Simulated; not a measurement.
## GaSb wire along [111], 38 atoms a period, H-terminated: bands along the axis

Wanted: the relaxed geometry and the bands of the GaSb wire along [111], 38 atoms a period, H-terminated.

Main program and level: unnamed code; DFT PBE, plane waves, PAW; relaxation of a wire's period; PAW set soft_1, in the first sound run; inputs show where later runs differ.

### Step 1. The structure

The cell holds 68 atoms: 19 Ga, 19 Sb and 30 H. Its edges and angles: a = 18.440 Å, b = 20.080 Å, c = 10.756 Å, α = 90.0°, β = 90.0°, γ = 90.0°. Vacuum lies along a and b. The structure's axis is c.

### Step 2. Relaxing the period

Band widths follow the bond lengths, so the wire is relaxed first. The atoms and the third cell vector are free; the box across stays fixed as vacuum. A Fermi-Dirac smearing is set since the result may be a metal. The pressure printed is a third of the stress's trace over the whole box, vacuum included; only the stress along the axis is relaxed.

input.yaml

```yaml
crystal:
  lattice:
    - [18.44, 0.0, 0.0]
    - [0.0, 20.08, 0.0]
    - [0.0, 0.0, 10.756035515]
  atoms:
    - { symbol: Ga, position: [0.380934684, 0.306635918, 0.0] }
    - { symbol: Ga, position: [0.500000115, 0.496020023, 0.0] }
    - { symbol: Ga, position: [0.619065547, 0.306635918, 0.0] }
    - { symbol: Ga, position: [0.738130978, 0.496020023, 0.0] }
    - { symbol: Sb, position: [0.261869253, 0.496020023, 0.25] }
    - { symbol: Sb, position: [0.380934684, 0.306635918, 0.25] }
    - { symbol: Sb, position: [0.380934684, 0.685404127, 0.25] }
    - { symbol: Sb, position: [0.500000115, 0.496020023, 0.25] }
    - { symbol: Sb, position: [0.619065547, 0.306635918, 0.25] }
    - { symbol: Sb, position: [0.619065547, 0.685404127, 0.25] }
    - { symbol: Sb, position: [0.738130978, 0.496020023, 0.25] }
    - { symbol: H, position: [0.191909133, 0.659368679, 0.284368576] }
    - { symbol: H, position: [0.500000115, 0.169322709, 0.284368576] }
    - { symbol: H, position: [0.808091097, 0.659368679, 0.284368576] }
    - { symbol: H, position: [0.184381779, 0.454936461, 0.304233117] }
    - { symbol: H, position: [0.30344721, 0.265552356, 0.304233117] }
    - { symbol: H, position: [0.380934684, 0.76757125, 0.304233117] }
    - { symbol: H, position: [0.619065547, 0.76757125, 0.304233117] }
    - { symbol: H, position: [0.696553021, 0.265552356, 0.304233117] }
    - { symbol: H, position: [0.815618452, 0.454936461, 0.304233117] }
    - { symbol: Ga, position: [0.261869253, 0.622276092, 0.333333333] }
    - { symbol: Ga, position: [0.380934684, 0.432891988, 0.333333333] }
    - { symbol: Ga, position: [0.500000115, 0.622276092, 0.333333333] }
    - { symbol: Ga, position: [0.500000115, 0.243507883, 0.333333333] }
    - { symbol: Ga, position: [0.619065547, 0.432891988, 0.333333333] }
    - { symbol: Ga, position: [0.738130978, 0.622276092, 0.333333333] }
    - { symbol: Sb, position: [0.261869253, 0.622276092, 0.583333333] }
    - { symbol: Sb, position: [0.380934684, 0.432891988, 0.583333333] }
    - { symbol: Sb, position: [0.500000115, 0.622276092, 0.583333333] }
    - { symbol: Sb, position: [0.500000115, 0.243507883, 0.583333333] }
    - { symbol: Sb, position: [0.619065547, 0.432891988, 0.583333333] }
    - { symbol: Sb, position: [0.738130978, 0.622276092, 0.583333333] }
    - { symbol: H, position: [0.191909133, 0.406856539, 0.61770191] }
    - { symbol: H, position: [0.261869253, 0.295578779, 0.61770191] }
    - { symbol: H, position: [0.430039996, 0.785624749, 0.61770191] }
    - { symbol: H, position: [0.569960235, 0.785624749, 0.61770191] }
    - { symbol: H, position: [0.738130978, 0.295578779, 0.61770191] }
    - { symbol: H, position: [0.808091097, 0.406856539, 0.61770191] }
    - { symbol: H, position: [0.184381779, 0.581192531, 0.63756645] }
    - { symbol: H, position: [0.261869253, 0.704443215, 0.63756645] }
    - { symbol: H, position: [0.422512642, 0.202424321, 0.63756645] }
    - { symbol: H, position: [0.577487589, 0.202424321, 0.63756645] }
    - { symbol: H, position: [0.738130978, 0.704443215, 0.63756645] }
    - { symbol: H, position: [0.815618452, 0.581192531, 0.63756645] }
    - { symbol: Ga, position: [0.261869253, 0.369763953, 0.666666667] }
    - { symbol: Ga, position: [0.380934684, 0.559148058, 0.666666667] }
    - { symbol: Ga, position: [0.500000115, 0.369763953, 0.666666667] }
    - { symbol: Ga, position: [0.500000115, 0.748532162, 0.666666667] }
    - { symbol: Ga, position: [0.619065547, 0.559148058, 0.666666667] }
    - { symbol: Ga, position: [0.738130978, 0.369763953, 0.666666667] }
    - { symbol: Sb, position: [0.261869253, 0.369763953, 0.916666667] }
    - { symbol: Sb, position: [0.380934684, 0.559148058, 0.916666667] }
    - { symbol: Sb, position: [0.500000115, 0.369763953, 0.916666667] }
    - { symbol: Sb, position: [0.500000115, 0.748532162, 0.916666667] }
    - { symbol: Sb, position: [0.619065547, 0.559148058, 0.916666667] }
    - { symbol: Sb, position: [0.738130978, 0.369763953, 0.916666667] }
    - { symbol: H, position: [0.191909133, 0.533112609, 0.951035243] }
    - { symbol: H, position: [0.310974565, 0.722496714, 0.951035243] }
    - { symbol: H, position: [0.380934684, 0.232450744, 0.951035243] }
    - { symbol: H, position: [0.619065547, 0.232450744, 0.951035243] }
    - { symbol: H, position: [0.689025666, 0.722496714, 0.951035243] }
    - { symbol: H, position: [0.808091097, 0.533112609, 0.951035243] }
    - { symbol: H, position: [0.184381779, 0.328680391, 0.970899784] }
    - { symbol: H, position: [0.500000115, 0.830699285, 0.970899784] }
    - { symbol: H, position: [0.815618452, 0.328680391, 0.970899784] }
    - { symbol: Ga, position: [0.261869253, 0.496020023, 0.0] }
    - { symbol: Ga, position: [0.380934684, 0.685404127, 0.0] }
    - { symbol: Ga, position: [0.619065547, 0.685404127, 0.0] }
kpoints:
  mp_grid: { grid: [1, 1, 8] }
scf:
  occupations: { method: fermi_dirac, width: 0.05 }
hamiltonian:
  xc: pbe
  pseudopotentials: { kind: paw, paw: { folder: soft_1 } }
relax:
  cell: { fix: [a, b, alpha, beta, gamma] }
  max_steps: 45
  f_tol: 0.03
```

Launch:

```sh
dft run input.yaml --threads 4 --pin off --max-ram 16384MiB --backend cpu --events-out ev --progress --plain --runs-dir out
```

Numbers of over 12 decimals in the logs are rounded to 6 here.

Log:

```text
Engine: dft, aarch64-unknown-linux-gnu
Pseudopotentials: kind: paw
Pseudopotential: Ga, paw, valence charge 13, recommended cutoff 420 eV (normal), soft_1/Ga.paw
Pseudopotential: Sb, paw, valence charge 15, recommended cutoff 420 eV (normal), soft_1/Sb.paw
Pseudopotential: H, paw, valence charge 1, recommended cutoff 420 eV (normal), soft_1/H.paw
Functional definition: PBE
  parameter kappa = 0.804
  parameter beta = 0.066725
  exchange = pbe_x(kappa = kappa, mu = beta*pi^2/3)
  correlation = pbe_c(beta = beta)
Crystal: 68 atoms, lattice volume = 3982.693 Å³
Basis set: ecut = 420 eV, 77745 PW (Γ), exchange–correlation on 250×270×144 points (8 copies of the dense FFT grid, shifted against one another)
Bands: 349, of which v1, the nominal top of the filled ones, is band 281 counted from 1 (280 counted from 0)
Symmetry: 2 space group operations
Space group: Pm (ITA 6), of the structure as read, at distance tolerance 1.6e-4 Å
k-points: 5 of 8 (time reversal used)
Non-local potential: Ga, projectors of the file, l = 0: 2, l = 1: 2, l = 2: 3, l = 3: 1
Non-local potential: Sb, projectors of the file, l = 0: 2, l = 1: 2, l = 2: 2, l = 3: 1
Non-local potential: H, projectors of the file, l = 0: 2, l = 1: 1
PAW form: soft (Blöchl's): semilocal exchange-correlation on the pseudo side does not see the compensation charge
PAW one-centre angular grid: Ga, 590 points (default); XC on 64 Gauss nodes
PAW one-centre angular grid: Sb, 590 points (default); XC on 64 Gauss nodes
PAW one-centre angular grid: H, 110 points (default); XC on 64 Gauss nodes
Initial density: superposition of atomic densities (neutral atoms: chi_scale 0, normalization atom)
Initial wavefunctions: pseudopotential atomic-orbital guess
Functional: x = pbe(κ = 0.804, μ = 0.219515), c = pbe(β = 0.066725)
SCF iter   1: F=—  HF=-195562.342212 eV  |F-HF|=—  |Δ(HF+E_count)|=         —  Δρ=2.85e-2  dr2=3.23e1  ethr=3.10e-3  ⟨swp⟩=7.0  Hψ=6109  notcnv=0  defer=130
preconditioner: auto → Resta (q_TF=auto, 1.969 Å⁻¹)  ε∞=1.7  [insulator: Δε(μ)=1.631 eV  Ē_g=13.127 eV  σ=0.050 eV  W_gap=1.00  n_scr=512 (ndim 8)  ℏωp=11.3 eV  f_vac=0.585  D(μ)=0.00/eV (n_scr^D=0)  ε∞_Penn≈1.7  vacuum switching on, ρ_ref=1.2e-2 e/Å³]
SCF iter   2: F=—  HF=-195554.455144 eV  |F-HF|=—  |Δ(HF+E_count)|=    7.89e0  Δρ=1.20e-2  dr2=6.63e0  ethr=3.10e-3  ⟨swp⟩=3.0  Hψ=2259  notcnv=0  defer=283
SCF iter   3: F=—  HF=-195553.907164 eV  |F-HF|=—  |Δ(HF+E_count)|=   5.48e-1  Δρ=4.77e-3  dr2=4.76e0  ethr=1.18e-3  ⟨swp⟩=4.0  Hψ=2301  notcnv=0  defer=287
SCF iter   4: F=—  HF=-195553.130468 eV  |F-HF|=—  |Δ(HF+E_count)|=   7.77e-1  Δρ=1.62e-3  dr2=2.09e-1  ethr=8.46e-4  ⟨swp⟩=4.0  Hψ=3100  notcnv=0  defer=271
SCF iter   5: F=—  HF=-195553.128445 eV  |F-HF|=—  |Δ(HF+E_count)|=   2.02e-3  Δρ=7.42e-4  dr2=1.71e-2  ethr=3.73e-5  ⟨swp⟩=3.0  Hψ=3140  notcnv=0  defer=271
SCF iter   6: F=—  HF=-195553.130616 eV  |F-HF|=—  |Δ(HF+E_count)|=   2.17e-3  Δρ=2.56e-4  dr2=2.36e-3  ethr=3.05e-6  ⟨swp⟩=2.0  Hψ=2404  notcnv=0  defer=271
SCF iter   7: F=—  HF=-195553.132062 eV  |F-HF|=—  |Δ(HF+E_count)|=   1.45e-3  Δρ=8.76e-5  dr2=7.45e-4  ethr=4.20e-7  ⟨swp⟩=2.0  Hψ=2404  notcnv=0  defer=271
SCF iter   8: F=—  HF=-195553.132198 eV  |F-HF|=—  |Δ(HF+E_count)|=   1.36e-4  Δρ=2.68e-5  dr2=6.18e-5  ethr=1.33e-7  ⟨swp⟩=2.0  Hψ=2399  notcnv=0  defer=271
SCF iter   9: F=—  HF=-195553.132083 eV  |F-HF|=—  |Δ(HF+E_count)|=   1.15e-4  Δρ=1.46e-5  dr2=1.29e-5  ethr=1.10e-8  ⟨swp⟩=2.0  Hψ=2925  notcnv=0  defer=271
SCF iter  10: F=—  HF=-195553.132093 eV  |F-HF|=—  |Δ(HF+E_count)|=   1.03e-5  Δρ=7.57e-6  dr2=8.53e-6  ethr=2.29e-9  ⟨swp⟩=2.0  Hψ=2259  notcnv=0  defer=271
SCF iter  11: F=—  HF=-195553.132094 eV  |F-HF|=—  |Δ(HF+E_count)|=   7.73e-7  Δρ=2.28e-6  dr2=3.43e-7  ethr=1.52e-9  ⟨swp⟩=2.0  Hψ=2379  notcnv=0  defer=271
SCF iter  12: F=-195553.132094 eV  HF=-195553.132094 eV  |F-HF|=1.83e-8  |Δ(HF+E_count)|=   3.82e-7  Δρ=7.53e-7  dr2=3.63e-8  ethr=1.78e-11  ⟨swp⟩=5.0  Hψ=5904  notcnv=0
SCF 1 converged in 12 iterations: F = -195553.132094 eV  dr2 = 3.63e-8
  greatest PAW one-centre occupation: 0.995 electrons in one spin orbital (limit 2), on the Sb atom at site 29 (counted from 0), in its partial waves of l = 2
relax step   1: F+E_penalty+E_count = -195553.13209412 eV  Δ(F+E_penalty+E_count) = +0.000e0 eV  max|allowed force component| = 6.552e-1 eV/Å  Δτ_max = 0.0000 Å  P = -0.340 GPa  Ω = 3982.693 Å³  fix = [a, b, alpha, beta, gamma]  reactions: a -0.470, b -0.473 GPa; alpha +0.000 GPa/rad  (12 SCF iters, dr2 threshold 1.00e-7 eV, accepted)
Crystal: 68 atoms, lattice volume = 3978.040 Å³
Basis set: ecut = 420 eV, 77641 PW (Γ), exchange–correlation on 250×270×144 points (8 copies of the dense FFT grid, shifted against one another)
Initial density: handed on by an earlier stage of this run
Initial wavefunctions: those handed on with the density
iter 1 solved again at ethr=3.29e-4 eV; its pass at ethr=3.10e-3 eV (dr2=1.85e0 eV) is discarded
SCF iter   1: F=—  HF=-195554.800492 eV  |F-HF|=—  |Δ(HF+E_count)|=         —  Δρ=8.97e-3  dr2=1.88e0  ethr=3.29e-4  ⟨swp⟩=5.4  Hψ=7573  notcnv=0
preconditioner: auto → Resta (q_TF=auto, 1.969 Å⁻¹)  ε∞=1.7  [insulator: Δε(μ)=1.752 eV  Ē_g=13.197 eV  σ=0.050 eV  W_gap=1.00  n_scr=512 (ndim 8)  ℏωp=11.4 eV  f_vac=0.626  D(μ)=0.00/eV (n_scr^D=0)  ε∞_Penn≈1.7  vacuum switching on, ρ_ref=1.3e-2 e/Å³]
SCF iter   2: F=—  HF=-195554.480671 eV  |F-HF|=—  |Δ(HF+E_count)|=   3.20e-1  Δρ=4.41e-3  dr2=3.68e-1  ethr=3.29e-4  ⟨swp⟩=6.6  Hψ=2923  notcnv=0  defer=1
SCF iter   3: F=—  HF=-195554.491156 eV  |F-HF|=—  |Δ(HF+E_count)|=   1.05e-2  Δρ=1.07e-3  dr2=1.83e-1  ethr=6.54e-5  ⟨swp⟩=3.0  Hψ=2633  notcnv=0  defer=278
SCF iter   4: F=—  HF=-195554.462242 eV  |F-HF|=—  |Δ(HF+E_count)|=   2.89e-2  Δρ=3.40e-4  dr2=1.52e-2  ethr=3.26e-5  ⟨swp⟩=3.0  Hψ=1911  notcnv=0  defer=278
SCF iter   5: F=—  HF=-195554.461095 eV  |F-HF|=—  |Δ(HF+E_count)|=   1.15e-3  Δρ=1.21e-4  dr2=1.20e-3  ethr=2.71e-6  ⟨swp⟩=2.0  Hψ=1749  notcnv=0  defer=278
SCF iter   6: F=—  HF=-195554.461240 eV  |F-HF|=—  |Δ(HF+E_count)|=   1.45e-4  Δρ=4.89e-5  dr2=1.19e-4  ethr=2.13e-7  ⟨swp⟩=2.0  Hψ=2675  notcnv=0  defer=278
SCF iter   7: F=—  HF=-195554.461279 eV  |F-HF|=—  |Δ(HF+E_count)|=   3.92e-5  Δρ=1.97e-5  dr2=1.70e-5  ethr=2.12e-8  ⟨swp⟩=2.0  Hψ=2397  notcnv=0  defer=278
SCF iter   8: F=-195554.461284 eV  HF=-195554.461284 eV  |F-HF|=3.06e-7  |Δ(HF+E_count)|=   4.12e-6  Δρ=6.72e-6  dr2=1.70e-6  ethr=1.21e-9  ⟨swp⟩=4.2  Hψ=5506  notcnv=0
SCF 2 converged in 8 iterations: F = -195554.461284 eV  dr2 = 1.70e-6
[...]
--- Forces (eV/Å), atoms counted from 1 ---
  atom   1  Ga    -0.00141179     0.00245103     0.00261906
  atom   2  Ga    -0.00000000    -0.00002202    -0.00331293
  atom   3  Ga     0.00141179     0.00245103     0.00261906
  atom   4  Ga    -0.00146356    -0.00250969     0.00257899
  atom   5  Sb     0.00398784    -0.00180233    -0.00635079
  atom   6  Sb     0.00038440     0.00437099    -0.00632980
  atom   7  Sb     0.00354395    -0.00254506    -0.00633884
  atom   8  Sb     0.00000000     0.00004112     0.00133893
  atom   9  Sb    -0.00038440     0.00437099    -0.00632980
  atom  10  Sb    -0.00354395    -0.00254506    -0.00633884
  atom  11  Sb    -0.00398784    -0.00180233    -0.00635079
  atom  12  H      0.00048781    -0.00026080    -0.00039555
  atom  13  H      0.00000000     0.00072008    -0.00035750
  atom  14  H     -0.00048781    -0.00026080    -0.00039555
  atom  15  H     -0.00215566     0.00209460     0.00278882
  atom  16  H      0.00075630    -0.00289384     0.00277677
  atom  17  H     -0.00289298     0.00082133     0.00278320
  atom  18  H      0.00289298     0.00082133     0.00278320
  atom  19  H     -0.00075630    -0.00289384     0.00277677
  atom  20  H      0.00215566     0.00209460     0.00278882
  atom  21  Ga    -0.00076061     0.00045415    -0.00376609
  atom  22  Ga    -0.00279376    -0.00166806    -0.00110345
  atom  23  Ga     0.00000000     0.00322150    -0.00110853
  atom  24  Ga    -0.00000000    -0.00108635    -0.00380832
  atom  25  Ga     0.00279376    -0.00166806    -0.00110345
  atom  26  Ga     0.00076061     0.00045415    -0.00376609
  atom  27  Sb     0.00134475    -0.00078845     0.00130264
  atom  28  Sb     0.00029249     0.00023800    -0.00133587
  atom  29  Sb    -0.00000000    -0.00026786    -0.00133486
  atom  30  Sb     0.00000000     0.00151351     0.00137445
  atom  31  Sb    -0.00029249     0.00023800    -0.00133587
  atom  32  Sb    -0.00134475    -0.00078845     0.00130264
  atom  33  H      0.00303633    -0.00113328    -0.00002482
  atom  34  H      0.00052612     0.00314132    -0.00002283
  atom  35  H      0.00244119    -0.00197342    -0.00001478
  atom  36  H     -0.00244119    -0.00197342    -0.00001478
  atom  37  H     -0.00052612     0.00314132    -0.00002283
  atom  38  H     -0.00303633    -0.00113328    -0.00002482
  atom  39  H     -0.00209690    -0.00367165    -0.00016740
  atom  40  H      0.00210353     0.00368971    -0.00017272
[...]
atom  57  H     -0.00245073     0.00084293    -0.00118497
  atom  58  H     -0.00191995     0.00175068    -0.00118928
  atom  59  H     -0.00052451    -0.00246915    -0.00120048
  atom  60  H      0.00052451    -0.00246915    -0.00120048
  atom  61  H      0.00191995     0.00175068    -0.00118928
  atom  62  H      0.00245073     0.00084293    -0.00118497
  atom  63  H     -0.00529024    -0.00304565    -0.00164951
  atom  64  H      0.00000000     0.00611033    -0.00170727
  atom  65  H      0.00529024    -0.00304565    -0.00164951
  atom  66  Ga     0.00146356    -0.00250969     0.00257899
  atom  67  Ga     0.00284229    -0.00012944     0.00259085
  atom  68  Ga    -0.00284229    -0.00012944     0.00259085
  max |Σ_I F_I| component: 1.01e-5 eV/Å
--- Stress (GPa, compression-positive) ---
        0.002154       0.000000      -0.000000
        0.000000       0.000420      -0.000006
       -0.000000      -0.000006      -0.003087
  P = ⅓ Tr σ = -0.0002 GPa (-0.002 kbar)
--- Relaxed structure (6 steps of the walk, 6 accepted, 1 SCFs on fresh bases) ---
  F+E_penalty+E_count = -195554.67990085 eV   max|allowed force component| = 6.687e-3 eV/Å   (the final SCF, on the basis selected at the relaxed cell)
  cell:  # Å, volume = 3985.1885 Å³
    - [18.44, 0, 0]
    - [0, 20.08, 0]
    - [0, 0, 10.762775]
  atoms:
    - { symbol: Ga, position: [0.380277, 0.303604, -0.00422938] }
    - { symbol: Ga, position: [0.5, 0.496017, 0.00269386] }
    - { symbol: Ga, position: [0.619723, 0.303604, -0.00422938] }
    - { symbol: Ga, position: [0.741315, 0.497016, -0.00423907] }
    - { symbol: Sb, position: [0.269264, 0.499079, 0.245809] }
    - { symbol: Sb, position: [0.387512, 0.310983, 0.245817] }
    - { symbol: Sb, position: [0.381743, 0.678008, 0.245808] }
    - { symbol: Sb, position: [0.5, 0.496021, 0.253711] }
    - { symbol: Sb, position: [0.612488, 0.310983, 0.245817] }
    - { symbol: Sb, position: [0.618257, 0.678008, 0.245808] }
    - { symbol: Sb, position: [0.730736, 0.499079, 0.245809] }
    - { symbol: H, position: [0.186761, 0.662088, 0.286134] }
    - { symbol: H, position: [0.5, 0.163871, 0.286067] }
    - { symbol: H, position: [0.813239, 0.662088, 0.286134] }
    - { symbol: H, position: [0.194039, 0.459309, 0.303212] }
    - { symbol: H, position: [0.312391, 0.271048, 0.303220] }
    - { symbol: H, position: [0.381642, 0.757718, 0.303213] }
    - { symbol: H, position: [0.618358, 0.757718, 0.303213] }
    - { symbol: H, position: [0.687609, 0.271048, 0.303220] }
    - { symbol: H, position: [0.805961, 0.459309, 0.303212] }
    - { symbol: Ga, position: [0.257317, 0.624693, 0.326532] }
    - { symbol: Ga, position: [0.383067, 0.434021, 0.343895] }
    - { symbol: Ga, position: [0.5, 0.620023, 0.343874] }
    - { symbol: Ga, position: [0.5, 0.238674, 0.326534] }
    - { symbol: Ga, position: [0.616933, 0.434021, 0.343895] }
    - { symbol: Ga, position: [0.742683, 0.624693, 0.326532] }
    - { symbol: Sb, position: [0.270754, 0.617565, 0.575591] }
    - { symbol: Sb, position: [0.377558, 0.431094, 0.591687] }
    - { symbol: Sb, position: [0.5, 0.625862, 0.591672] }
    - { symbol: Sb, position: [0.5, 0.252898, 0.575591] }
    - { symbol: Sb, position: [0.622442, 0.431094, 0.591687] }
    - { symbol: Sb, position: [0.729246, 0.617565, 0.575591] }
    - { symbol: H, position: [0.189686, 0.411143, 0.618710] }
    - { symbol: H, position: [0.264768, 0.291678, 0.618699] }
    - { symbol: H, position: [0.424908, 0.785276, 0.618714] }
    - { symbol: H, position: [0.575092, 0.785276, 0.618714] }
    - { symbol: H, position: [0.735232, 0.291678, 0.618699] }
    - { symbol: H, position: [0.810314, 0.411143, 0.618710] }
    - { symbol: H, position: [0.192385, 0.585712, 0.636298] }
    - { symbol: H, position: [0.261600, 0.695814, 0.636311] }
    - { symbol: H, position: [0.430779, 0.206498, 0.636293] }
    - { symbol: H, position: [0.569221, 0.206498, 0.636293] }
    - { symbol: H, position: [0.738400, 0.695814, 0.636311] }
    - { symbol: H, position: [0.807615, 0.585712, 0.636298] }
    - { symbol: Ga, position: [0.254306, 0.365763, 0.659976] }
    - { symbol: Ga, position: [0.387380, 0.555730, 0.676651] }
    - { symbol: Ga, position: [0.5, 0.376574, 0.676639] }
    - { symbol: Ga, position: [0.5, 0.756539, 0.660001] }
    - { symbol: Ga, position: [0.612620, 0.555730, 0.676651] }
    - { symbol: Ga, position: [0.745694, 0.365763, 0.659976] }
    - { symbol: Sb, position: [0.268526, 0.373293, 0.909585] }
    - { symbol: Sb, position: [0.380421, 0.559423, 0.924559] }
    - { symbol: Sb, position: [0.5, 0.369211, 0.924552] }
    - { symbol: Sb, position: [0.5, 0.741483, 0.909603] }
    - { symbol: Sb, position: [0.619579, 0.559423, 0.924559] }
    - { symbol: Sb, position: [0.731474, 0.373293, 0.909585] }
    - { symbol: H, position: [0.188600, 0.535148, 0.953840] }
    - { symbol: H, position: [0.307394, 0.724109, 0.953820] }
    - { symbol: H, position: [0.381200, 0.228795, 0.953851] }
    - { symbol: H, position: [0.618800, 0.228795, 0.953851] }
    - { symbol: H, position: [0.692606, 0.724109, 0.953820] }
    - { symbol: H, position: [0.811400, 0.535148, 0.953840] }
    - { symbol: H, position: [0.194376, 0.333983, 0.972349] }
    - { symbol: H, position: [0.5, 0.820111, 0.972353] }
    - { symbol: H, position: [0.805624, 0.333983, 0.972349] }
    - { symbol: Ga, position: [0.258685, 0.497016, -0.00423907] }
    - { symbol: Ga, position: [0.378402, 0.687446, -0.00423791] }
    - { symbol: Ga, position: [0.621598, 0.687446, -0.00423791] }
[key lines of the parts left out:]
SCF converged after 6 iterations
Free energy (F): -195554.679901 eV
Fermi energy:    -0.708888 eV
```

Run time: 25 min. Hardware: 4 threads of Arm Neoverse V2, shared host; peak memory 11 GiB.

[end of part 1 of 2]

[Logs are printed without paths, hosts, clocks, repeated set-up lines and the standing remarks that a program may print on its own settings, such as how far it seeks lower states.]

[Hosts, paths, dates, database ids (printed as entryN), source tags and the programs' standing remarks are cut or masked in the printed files.]
